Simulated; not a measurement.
# N on Co(0001): change of the work function, part 3 of 4

Aim: the work function of Co(0001) at several coverages of N (fcc site), and the dipole that each adsorbate carries.

Plane-wave DFT, PBE, built-in PAW (set soft_1); PAW set soft_1.

So far, work function, upper face (eV): step 2 (the clean slab) 4.92; step 3 (37 atoms, coverage 0.111 ML, cell 3x3) 5.13.

## Step 4: Adsorbate added, k-mesh 6×6×1, coverage 0.25 ML

System of this step: N/Co(0001). The cell holds 17 atoms: 16 Co and 1 N. Its edges and angles: a = 5.020 Å, b = 5.020 Å, c = 25.446 Å, α = 90.0°, β = 90.0°, γ = 60.0°. Vacuum lies along c.

Another coverage, to see how the dipoles act on each other as their distance changes.

The input, input.yaml:

```yaml
crystal:
  lattice:
    - [5.02, 0.0, 0.0]
    - [2.51, 4.347447527, 0.0]
    - [0.0, 0.0, 25.4464660906]
  atoms:
    - { symbol: Co, position: [0.3333333333, 0.3333333333, 0.353683689], spin: 1.82 }
    - { symbol: Co, position: [0.0, 0.0, 0.4336794729], spin: 1.76 }
    - { symbol: Co, position: [0.3333333333, 0.3333333333, 0.5140558933], spin: 1.74 }
    - { symbol: Co, position: [0.0, 0.0, 0.5905016292], spin: 1.79 }
    - { symbol: Co, position: [0.3333333333, 0.8333333333, 0.353683689], spin: 1.82 }
    - { symbol: Co, position: [0.0, 0.5, 0.4336794729], spin: 1.76 }
    - { symbol: Co, position: [0.3333333333, 0.8333333333, 0.5140558933], spin: 1.74 }
    - { symbol: Co, position: [0.0, 0.5, 0.5905016292], spin: 1.79 }
    - { symbol: Co, position: [0.8333333333, 0.3333333333, 0.353683689], spin: 1.82 }
    - { symbol: Co, position: [0.5, 0.0, 0.4336794729], spin: 1.76 }
    - { symbol: Co, position: [0.8333333333, 0.3333333333, 0.5140558933], spin: 1.74 }
    - { symbol: Co, position: [0.5, 0.0, 0.5905016292], spin: 1.79 }
    - { symbol: Co, position: [0.8333333333, 0.8333333333, 0.353683689], spin: 1.82 }
    - { symbol: Co, position: [0.5, 0.5, 0.4336794729], spin: 1.76 }
    - { symbol: Co, position: [0.8333333333, 0.8333333333, 0.5140558933], spin: 1.74 }
    - { symbol: Co, position: [0.5, 0.5, 0.5905016292], spin: 1.79 }
    - { symbol: "N", position: [0.1666666667, 0.1666666667, 0.646316311] }
magnetization:
  spin_polarized: true
kpoints:
  mp_grid: { grid: [6, 6, 1] }
hamiltonian:
  xc: pbe
  pseudopotentials: { kind: paw, paw: { folder: soft_1 } }
scf:
  occupations: { method: fermi_dirac, width: 0.1 }
  convergence: { dr2_threshold: 1.0e-08 }
efield:
  axis: 3
  dipole_correction: true
  ramp_position: 0.97
  ramp_width: 0.06
relax:
  f_tol: 0.02
  max_steps: 60
  constraints: [{ sites: [0, 1, 4, 5, 8, 9, 12, 13] }]
output:
  dos: { projected: true, e_range: [-8, 4] }
  write_potential: true
  write_density: true
  volumetric_format: npy
  elf: true
```

Run with:

```sh
> dft run input.yaml --threads 4 --pin off --max-ram 16384MiB --backend cpu --events-out ev --progress --plain --runs-dir out
```

Numbers of over 12 decimals in the logs are rounded to 6 here.

Log:

```text
[...]
Crystal: 17 atoms, lattice volume = 555.348 Å³
Basis set: ecut = 420 eV, 10939 PW (Γ), exchange–correlation on 72×72×360 points (8 copies of the dense FFT grid, shifted against one another)
Bands: 184, of which v1, the nominal top of the filled ones, is band 139 counted from 1 (138 counted from 0)
Symmetry: 6 space group operations
k-points: 7 of 36 (time reversal used)
[...]
Starting moments: Σ|m| = 28.44 μB on 16 of 17 sites
[...]
SCF iter   1: F=—  HF=-82390.040546 eV  |F-HF|=—  |Δ(HF+E_count)|=         —  Δρ=4.22e-2 (↑1.64e-2 ↓4.22e-2)  dr2=2.27e1  dr2_m=2.09e0  M=28.108 μB ∫|m|=28.946 μB  β_m=1.00  ethr=3.10e-3  p=-0.000 e·Å  D=-2.04e-7 V/Å  ΔV_dip=0.00 eV  dr2_dipole=2.61e0  V_vac-E_F(+/−)=7.58/7.58 eV  ⟨swp⟩=8.8  Hψ=12675  notcnv=0  defer=160
[...]
SCF iter  20: F=-82396.024257 eV  HF=-82396.024257 eV  |F-HF|=1.82e-9  |Δ(HF+E_count)|=   4.26e-9  Δρ=4.48e-7 (↑1.77e-7 ↓4.48e-7)  dr2=2.81e-9  dr2_m=1.56e-10  M=26.822 μB ∫|m|=29.207 μB  ethr=1.00e-12  p=-0.155 e·Å  D=-5.06e-2 V/Å  ΔV_dip=1.29 eV  dr2_dipole=4.19e-10  V_vac-E_F(+/−)=6.28/4.99 eV  ⟨swp⟩=13.8  Hψ=19740  notcnv=0
SCF 1 converged in 20 iterations: F = -82396.024257 eV  dr2 = 2.81e-9
[...]
relax step   1: F+E_penalty+E_count = -82396.02425665 eV  Δ(F+E_penalty+E_count) = +0.000e0 eV  max|allowed force component| = 4.389e0 eV/Å  Δτ_max = 0.0000 Å  (20 SCF iters, accepted)
[...]
SCF iter  14: F=-82396.623755 eV  HF=-82396.623755 eV  |F-HF|=6.18e-9  |Δ(HF+E_count)|=   9.09e-9  Δρ=3.82e-7 (↑1.73e-7 ↓3.82e-7)  dr2=1.35e-9  dr2_m=1.69e-10  M=26.561 μB ∫|m|=28.903 μB  ethr=1.96e-12  p=-0.122 e·Å  D=-3.99e-2 V/Å  ΔV_dip=1.01 eV  dr2_dipole=2.08e-11  V_vac-E_F(+/−)=6.01/4.99 eV  ⟨swp⟩=12.4  Hψ=18688  notcnv=0
SCF 2 converged in 14 iterations: F = -82396.623755 eV  dr2 = 1.35e-9
relax step   2: F+E_penalty+E_count = -82396.62375539 eV  Δ(F+E_penalty+E_count) = -5.995e-1 eV  max|allowed force component| = 3.198e0 eV/Å  Δτ_max = 0.1476 Å  (14 SCF iters, accepted)
SCF iter   1: F=—  HF=-82397.186868 eV  |F-HF|=—  |Δ(HF+E_count)|=         —  Δρ=8.05e-3 (↑8.05e-3 ↓5.39e-3)  dr2=5.86e-1  dr2_m=1.28e-1  M=26.159 μB ∫|m|=28.494 μB  β_m=1.00  ethr=1.37e-3  p=-0.122 e·Å  D=-3.99e-2 V/Å  ΔV_dip=1.01 eV  dr2_dipole=4.90e-2  V_vac-E_F(+/−)=5.98/4.96 eV  ⟨swp⟩=4.4  Hψ=6424  notcnv=0  defer=263
[...]
SCF iter  15: F=-82397.089273 eV  HF=-82397.089273 eV  |F-HF|=4.45e-9  |Δ(HF+E_count)|=   5.89e-9  Δρ=6.07e-7 (↑3.21e-7 ↓6.07e-7)  dr2=4.14e-9  dr2_m=1.50e-10  M=25.804 μB ∫|m|=28.126 μB  ethr=1.76e-12  p=-0.068 e·Å  D=-2.20e-2 V/Å  ΔV_dip=0.56 eV  dr2_dipole=2.98e-10  V_vac-E_F(+/−)=5.54/4.98 eV  ⟨swp⟩=12.1  Hψ=17887  notcnv=0
SCF 3 converged in 15 iterations: F = -82397.089273 eV  dr2 = 4.14e-9
relax step   3: F+E_penalty+E_count = -82397.08927314 eV  Δ(F+E_penalty+E_count) = -4.655e-1 eV  max|allowed force component| = 2.986e-1 eV/Å  Δτ_max = 0.1949 Å  (15 SCF iters, accepted)
[...]
relax step   4: F+E_penalty+E_count = -82397.10749082 eV  Δ(F+E_penalty+E_count) = -1.822e-2 eV  max|allowed force component| = 9.811e-2 eV/Å  Δτ_max = 0.0313 Å  (13 SCF iters, accepted)
SCF iter   1: F=—  HF=-82397.110091 eV  |F-HF|=—  |Δ(HF+E_count)|=         —  Δρ=8.18e-4 (↑8.18e-4 ↓7.44e-4)  dr2=3.95e-3  dr2_m=2.33e-3  M=25.731 μB ∫|m|=28.050 μB  β_m=1.00  ethr=1.79e-5  p=-0.068 e·Å  D=-2.21e-2 V/Å  ΔV_dip=0.56 eV  dr2_dipole=2.69e-4  V_vac-E_F(+/−)=5.54/4.98 eV  ⟨swp⟩=3.0  Hψ=5121  notcnv=0  defer=279
[...]
SCF iter  13: F=-82397.110215 eV  HF=-82397.110215 eV  |F-HF|=1.08e-8  |Δ(HF+E_count)|=   2.21e-9  Δρ=8.17e-7 (↑1.05e-7 ↓8.17e-7)  dr2=9.33e-9  dr2_m=7.43e-10  M=25.724 μB ∫|m|=28.042 μB  ethr=1.00e-12  p=-0.067 e·Å  D=-2.18e-2 V/Å  ΔV_dip=0.56 eV  dr2_dipole=2.17e-9  V_vac-E_F(+/−)=5.53/4.98 eV  ⟨swp⟩=10.5  Hψ=16890  notcnv=0
SCF 5 converged in 13 iterations: F = -82397.110215 eV  dr2 = 9.33e-9
relax step   5: F+E_penalty+E_count = -82397.11021508 eV  Δ(F+E_penalty+E_count) = -2.724e-3 eV  max|allowed force component| = 8.682e-3 eV/Å  Δτ_max = 0.0170 Å  (13 SCF iters, accepted)
[...]
SCF converged after 13 iterations
Magnetization: 25.7242 μB (151.3621 up, 125.6379 down)
Absolute magnetization: 28.0650 μB (∫|ρ↑−ρ↓|, with the PAW one-centre terms)
[...]
Per-site moments (μB) at R_I (Å): [(1.832716, 1.030734), (1.748667, 1.016599), (1.777965, 0.988090), (1.040397, 0.731191), (1.832716, 1.030734), (1.748667, 1.016599), (1.777965, 0.988090), (1.040397, 0.731191), (1.832716, 1.030734), (1.748667, 1.016599), (1.777965, 0.988090), (1.040397, 0.731191), (1.832421, 1.030734), (1.766165, 1.028308), (1.696522, 1.016599), (1.907659, 0.988090), (-0.027631, 0.731191)]
Free energy (F): -82397.110215 eV
[...]
Internal energy: -82396.471850 eV  (E = F + TS)
E sigma→0 (E₀):  -82396.791033 eV
Entropy (-TS):   -0.638365 eV (-37.551 meV/atom)
Fermi energy:    2.495345 eV
Dipole field:    D = -0.021865 V/Å  (p = -0.067104 e·Å, saw-weighted, corrected)
Work function:   Φ+ = 5.5350 eV   Φ− = 4.9786 eV
[...]
--- Forces (eV/Å), atoms counted from 1 ---
  atom   1  Co    -0.00018277    -0.00010552     0.40812067
  atom   2  Co    -0.00391403    -0.00225977    -0.44615211
  atom   3  Co     0.00116048     0.00067000    -0.00810612
  atom   4  Co     0.00686333     0.00396254     0.00528341
  atom   5  Co     0.00000000     0.00021104     0.40812067
  atom   6  Co    -0.00000000     0.00451953    -0.44615211
  atom   7  Co     0.00000000    -0.00134000    -0.00810612
  atom   8  Co    -0.00000000    -0.00792509     0.00528341
  atom   9  Co     0.00018277    -0.00010552     0.40812067
  atom  10  Co     0.00391403    -0.00225977    -0.44615211
  atom  11  Co    -0.00116048     0.00067000    -0.00810612
  atom  12  Co    -0.00686333     0.00396254     0.00528341
  atom  13  Co     0.00000000    -0.00000000     0.43345237
  atom  14  Co    -0.00000000     0.00000000    -0.31986383
  atom  15  Co    -0.00000000    -0.00000000     0.00868151
  atom  16  Co    -0.00000000    -0.00000000     0.00681533
  atom  17  N      0.00000000     0.00000000    -0.00646088
  max |Σ_I F_I| component: 6.20e-5 eV/Å
--- Band table (eV; the first three rows and the last of 14) ---
  k-point 0 ↑: bands = [... 135 lower, 1.5638, 1.6785, 1.6976, 1.6976, 1.7803, 1.7867, 1.7867, 1.8962, ... 41 higher]
  k-point 1 ↑: bands = [... 135 lower, 1.5204, 1.5279, 1.5310, 1.5757, 1.5831, 1.5870, 1.6799, 1.7418, ... 41 higher]
  k-point 2 ↑: bands = [... 135 lower, 1.2481, 1.2999, 1.3150, 1.3751, 1.4180, 1.4608, 1.4667, 1.4906, ... 41 higher]
  k-point 6 ↓: bands = [... 135 lower, 3.0715, 3.1479, 3.1480, 3.1739, 3.2361, 3.2367, 3.2674, 3.3166, ... 41 higher]
--- Relaxed structure (5 steps of the walk, 5 accepted, 0 SCFs on fresh bases) ---
  F+E_penalty+E_count = -82397.11021508 eV   max|allowed force component| = 8.682e-3 eV/Å
  atoms:
    - { symbol: Co, position: [0.333333, 0.333333, 0.353684] }
    - { symbol: Co, position: [2.6667121670171407e-17, 2.6667121670171404e-17, 0.433679] }
    - { symbol: Co, position: [0.332576, 0.332576, 0.513206] }
    - { symbol: Co, position: [-0.0027252, -0.0027252, 0.593085] }
    - { symbol: Co, position: [0.333333, 0.833333, 0.353684] }
    - { symbol: Co, position: [0.0, 0.500000, 0.433679] }
    - { symbol: Co, position: [0.332576, 0.834848, 0.513206] }
    - { symbol: Co, position: [-0.0027252, 0.505450, 0.593085] }
    - { symbol: Co, position: [0.833333, 0.333333, 0.353684] }
    - { symbol: Co, position: [0.5, 2.6667121670171404e-17, 0.433679] }
    - { symbol: Co, position: [0.834848, 0.332576, 0.513206] }
    - { symbol: Co, position: [0.505450, -0.0027252, 0.593085] }
    - { symbol: Co, position: [0.833333, 0.833333, 0.353684] }
    - { symbol: Co, position: [0.5, 0.500000, 0.433679] }
    - { symbol: Co, position: [0.833333, 0.833333, 0.512016] }
    - { symbol: Co, position: [0.5, 0.500000, 0.587962] }
    - { symbol: N, position: [0.166667, 0.166667, 0.631845] }
```

Run time: 7.3 min. Hardware: 4 threads of Arm Neoverse V1, shared host; peak memory 3 GiB; 28 min of CPU time.

Step by step:

```
step  energy less that of the first step (eV)  largest force component (eV/Å)
   1                                   0.0000                          4.3893
   2                                  -0.5995                          3.1981
   3                                  -1.0650                          0.2986
   4                                  -1.0832                          0.0981
   5                                  -1.0860                          0.0087
```

The run keeps the 6 symmetry operations that it works with, so distortions that break them were not tested.

The atoms that moved most (Å):

| atom | dx | dy | dz | length |
| --- | --- | --- | --- | --- |
| N17 | 0.000 | 0.000 | -0.368 | 0.368 |
| Co12 | 0.021 | -0.012 | 0.066 | 0.070 |
| Co8 | 0.000 | 0.024 | 0.066 | 0.070 |
| Co4 | -0.021 | -0.012 | 0.066 | 0.070 |
| Co16 | 0.000 | 0.000 | -0.065 | 0.065 |
| Co15 | 0.000 | 0.000 | -0.052 | 0.052 |
| Co11 | 0.006 | -0.003 | -0.022 | 0.023 |
| Co7 | 0.000 | 0.007 | -0.022 | 0.023 |

The relaxed structure:

```xyz
17
Lattice="5.0200 0.0000 0.0000 2.5100 4.3474 0.0000 0.0000 0.0000 25.4465" Properties=species:S:1:pos:R:3
Co    2.5100    1.4491    9.0000
Co    0.0000    0.0000   11.0356
Co    2.5043    1.4459   13.0593
Co   -0.0205   -0.0118   15.0919
Co    3.7650    3.6229    9.0000
Co    1.2550    2.1737   11.0356
Co    3.7650    3.6295   13.0593
Co    1.2550    2.1974   15.0919
Co    5.0200    1.4491    9.0000
Co    2.5100    0.0000   11.0356
Co    5.0257    1.4459   13.0593
Co    2.5305   -0.0118   15.0919
Co    6.2750    3.6229    9.0000
Co    3.7650    2.1737   11.0356
Co    6.2750    3.6229   13.0290
Co    3.7650    2.1737   14.9615
N     1.2550    0.7246   16.0782
```

Numbers from this step:

* energy at zero smearing: -82396.7910 eV
* total moment: 25.72 μB
* work function, upper face: 5.535 eV
* work function, lower face: 4.979 eV
* dipole along the normal: -0.06710 e·Å
* step between the vacuum levels: 0.5564 eV

The density of states has structure finer than the step of the table below, so its rows give means over 0.25 eV, whole bins alone (the curve runs from -8 to 1.98 eV). Peaks (eV: height): total -2.740: 48.7, -2.200: 55.2, -1.500: 49.7, -1.140: 53.9, -1.080: 58.1, -0.960: 54.5, -0.870: 64.3; up -3.400: 33.3, -2.650: 35.5, -2.440: 33.1, -1.830: 36.6, -1.140: 30.5, -1.080: 39.7, -0.960: 34.4; down -2.740: 26.4, -2.200: 37.5, -1.170: 26.6, -0.870: 39.4, 0.000: 26.0, 0.060: 30.1, 1.050: 42.6.

Table of density of states by energy, zero at the Fermi level; means over each step; values in states/eV a cell:

| energy (eV) | total | up | down |
| --- | --- | --- | --- |
| -7.75 | 0.988 | 0.499 | 0.489 |
| -7.50 | 0.964 | 0.494 | 0.470 |
| -7.25 | 1.06 | 0.546 | 0.512 |
| -7.00 | 2.10 | 1.21 | 0.889 |
| -6.75 | 2.19 | 1.02 | 1.18 |
| -6.50 | 2.31 | 1.36 | 0.941 |
| -6.25 | 3.22 | 1.76 | 1.46 |
| -6.00 | 2.09 | 1.57 | 0.518 |
| -5.75 | 4.19 | 2.31 | 1.88 |
| -5.50 | 6.42 | 5.14 | 1.28 |
| -5.25 | 8.50 | 4.41 | 4.09 |
| -5.00 | 12.3 | 7.85 | 4.44 |
| -4.75 | 11.7 | 8.63 | 3.10 |
| -4.50 | 15.3 | 11.3 | 4.03 |
| -4.25 | 16.0 | 12.8 | 3.13 |
| -4.00 | 19.3 | 14.2 | 5.04 |
| -3.75 | 21.6 | 14.9 | 6.71 |
| -3.50 | 20.6 | 16.0 | 4.64 |
| -3.25 | 20.9 | 10.9 | 9.98 |
| -3.00 | 25.5 | 15.1 | 10.4 |
| -2.75 | 35.7 | 22.9 | 12.8 |
| -2.50 | 37.1 | 26.8 | 10.3 |
| -2.25 | 42.7 | 21.9 | 20.8 |
| -2.00 | 27.3 | 17.7 | 9.62 |
| -1.75 | 28.8 | 19.8 | 8.94 |
| -1.50 | 37.1 | 19.4 | 17.7 |
| -1.25 | 41.9 | 23.0 | 18.9 |
| -1.00 | 49.2 | 28.0 | 21.2 |
| -0.75 | 39.3 | 17.5 | 21.8 |
| -0.50 | 24.0 | 5.61 | 18.4 |
| -0.25 | 17.8 | 4.15 | 13.7 |
| 0.00 | 20.8 | 4.17 | 16.7 |
| 0.25 | 20.6 | 3.77 | 16.8 |
| 0.50 | 19.2 | 2.38 | 16.9 |
| 0.75 | 21.3 | 1.88 | 19.5 |
| 1.00 | 33.4 | 5.61 | 27.8 |
| 1.25 | 13.9 | 1.41 | 12.5 |
| 1.50 | 7.71 | 1.82 | 5.89 |
| 1.75 | 5.16 | 2.11 | 3.05 |

Projected DOS per atom over height of the atomic layer and energy from the Fermi level. Layers: Co4 Co4 Co4 Co4 N from below.

Ten even steps from '0' (0.01 states/eV) to '9' (3.13 states/eV), each cell a mean:
```
00011
22211
56541
32342
32341
44440
99880
86680
64450
87670
66650
34530
34430
23422
13313
01127
00015
00001
00000
00000
00000
00000
```
Columns: height of the atomic layer (Å) from 9 to 16.1 (not evenly spaced); rows upwards: energy from the Fermi level (eV) from -7.96 to 1.95.

Projected DOS per atom, spin up over height of the atomic layer and energy from the Fermi level. Layers: Co4 Co4 Co4 Co4 N from below.

Ten even steps from '0' (0.01 states/eV) to '9' (1.90 states/eV), each cell a mean:
```
00001
00000
00001
00012
11011
11221
69870
86570
74450
97670
86760
34430
44430
34531
24311
12213
00026
00001
00000
00000
00000
00000
```
Columns: height of the atomic layer (Å) from 9 to 16.1 (not evenly spaced); rows upwards: energy from the Fermi level (eV) from -7.96 to 1.95.

Projected DOS per atom, spin down over height of the atomic layer and energy from the Fermi level. Layers: Co4 Co4 Co4 Co4 N from below.

Ten even steps from '0' (0.01 states/eV) to '9' (1.80 states/eV), each cell a mean:
```
10001
34422
89860
64561
53450
65550
96660
65560
23230
44440
23330
23321
12210
01112
01114
00018
00002
00000
00000
00000
00000
00000
```
Columns: height of the atomic layer (Å) from 9 to 16.1 (not evenly spaced); rows upwards: energy from the Fermi level (eV) from -7.96 to 1.95.

Site moment by atom:

| atom | site moment (μB) |
| --- | --- |
| Co1 | 1.83 |
| Co2 | 1.75 |
| Co3 | 1.78 |
| Co4 | 1.04 |
| Co5 | 1.83 |
| Co6 | 1.75 |
| Co7 | 1.78 |
| Co8 | 1.04 |
| Co9 | 1.83 |
| Co10 | 1.75 |
| Co11 | 1.78 |
| Co12 | 1.04 |
| Co13 | 1.83 |
| Co14 | 1.77 |
| Co15 | 1.70 |
| Co16 | 1.91 |
| N17 | -0.03 |

Spin density in the ca plane at fractional y = 0.000, with atoms of Co within 0.2 Å of it.

Values in e/Å³, 7 rows by 16 columns, each cell a mean:
```
0.0 0.0 0.0 1.1 0.1 0.0 0.0 0.7 0.1 0.0 0.0 0.0 0.0 0.0 0.0 0.0
0.0 0.1 0.0 0.0 0.0 0.1 0.0 0.0 0.0 0.0 0.0 0.0 0.0 0.0 0.0 0.0
0.0 0.0 0.0 0.5 0.0 0.0 0.0 0.3 0.1 0.0 0.0 0.0 0.0 0.0 0.0 0.0
0.0 0.0 0.0 2.7 0.2 0.0 0.0 1.6 0.2 0.0 0.0 0.0 0.0 0.0 0.0 0.0
0.0 0.1 0.0 0.2 0.0 0.1 0.0 0.1 0.0 0.0 0.0 0.0 0.0 0.0 0.0 0.0
0.0 0.1 0.0 0.1 0.0 0.1 0.0 0.0 0.0 0.0 0.0 0.0 0.0 0.0 0.0 0.0
0.0 0.0 0.0 2.1 0.1 0.0 0.0 1.3 0.2 0.0 0.0 0.0 0.0 0.0 0.0 0.0
```
Columns run along c (16.0 Å, from fractional 0.30 to 0.93 of the cell), rows up along a (5.0 Å). Atoms in or near the plane, at fractional coordinates: Co at (0.43, 0.00), Co at (0.59, 0.00), Co at (0.43, 0.50), Co at (0.59, 0.51).

Electrostatic potential energy in the ca plane at fractional y = 0.000, with atoms of Co within 0.2 Å of it. With pseudopotentials it is smooth inside the atoms' cores, unlike the true potential.

Ten even steps from '0' (-43 eV) to '9' (8 eV), each cell a mean:
```
99988886100178888871000699999999999999999999
99877888522688767885225899999999999999999999
99743688888887535888878999999999999999999999
99743688888887535888878999999999999999999999
99877888522688767885225899999999999999999999
99988886100178888871000699999999999999999999
99999985000168989861000589999999999999999999
99988887200378888884002799999999999999999999
99865788766888646888667889999999999999999999
99743589888887424788888779999999999999999999
99865788766888646888667889999999999999999999
99988887200378888884002799999999999999999999
99999985000168989861000589999999999999999999
```
Columns run along c (16.0 Å, from fractional 0.30 to 0.93 of the cell; values clipped at the 3rd and 97th percentile), rows up along a (5.0 Å). Atoms in or near the plane, at fractional coordinates: Co at (0.43, 0.00), Co at (0.59, 0.00), Co at (0.43, 0.50), Co at (0.59, 0.51).

ELF in the ca plane at fractional y = 0.000, with atoms of Co within 0.2 Å of it. It is the smooth field of the valence electrons, not physical close to the nuclei.

Values, 7 rows by 16 columns, each cell a mean:
```
0.29 0.25 0.24 0.40 0.25 0.24 0.24 0.39 0.20 0.08 0.01 0.00 0.00 0.00 0.00 0.00
0.17 0.22 0.23 0.22 0.24 0.21 0.23 0.25 0.26 0.11 0.01 0.00 0.00 0.00 0.00 0.00
0.24 0.22 0.23 0.31 0.24 0.21 0.23 0.31 0.19 0.08 0.01 0.00 0.00 0.00 0.00 0.00
0.35 0.34 0.26 0.57 0.27 0.31 0.28 0.54 0.25 0.17 0.03 0.00 0.00 0.00 0.00 0.00
0.21 0.20 0.22 0.24 0.23 0.20 0.22 0.23 0.51 0.54 0.09 0.00 0.00 0.00 0.00 0.00
0.18 0.21 0.22 0.23 0.23 0.21 0.21 0.21 0.59 0.59 0.11 0.00 0.00 0.00 0.00 0.00
0.33 0.30 0.26 0.51 0.27 0.29 0.27 0.48 0.27 0.24 0.04 0.00 0.00 0.00 0.00 0.00
```
Columns run along c (16.0 Å, from fractional 0.30 to 0.93 of the cell), rows up along a (5.0 Å). Atoms in or near the plane, at fractional coordinates: Co at (0.43, 0.00), Co at (0.59, 0.00), Co at (0.43, 0.50), Co at (0.59, 0.51).

The relaxation took 5 steps and lowered the energy by 1.1 eV; the largest force on the free atoms ends at 0.0087 eV/Å.

By hand: a sheet of dipoles makes a step −p/(ε₀A) in the electron's potential. With e/ε₀ = 180.95 V·Å, p = -0.06710 e·Å and A = 21.82 Å², that is −180.95 × (-0.06710) / 21.82 = +0.556 eV, and the two vacuum levels of the run differ by +0.556 eV.

The covered face has 5.54 eV, +0.61 eV against the clean one; the bare back face has moved by -0.01 eV, a measure of how thin the slab is.

[end of part 3 of 4]

[Logs are printed without paths, hosts, clocks, repeated set-up lines and the standing remarks that a program may print on its own settings, such as how far it seeks lower states.]

[Hosts, paths, dates, database ids (printed as entryN), source tags and the programs' standing remarks are cut or masked in the printed files.]

[Maps of the electrostatic potential energy from the program leave out the sawtooth potential of an applied field or a dipole correction, so their vacuum need not be flat; planar profiles and work functions include it.]
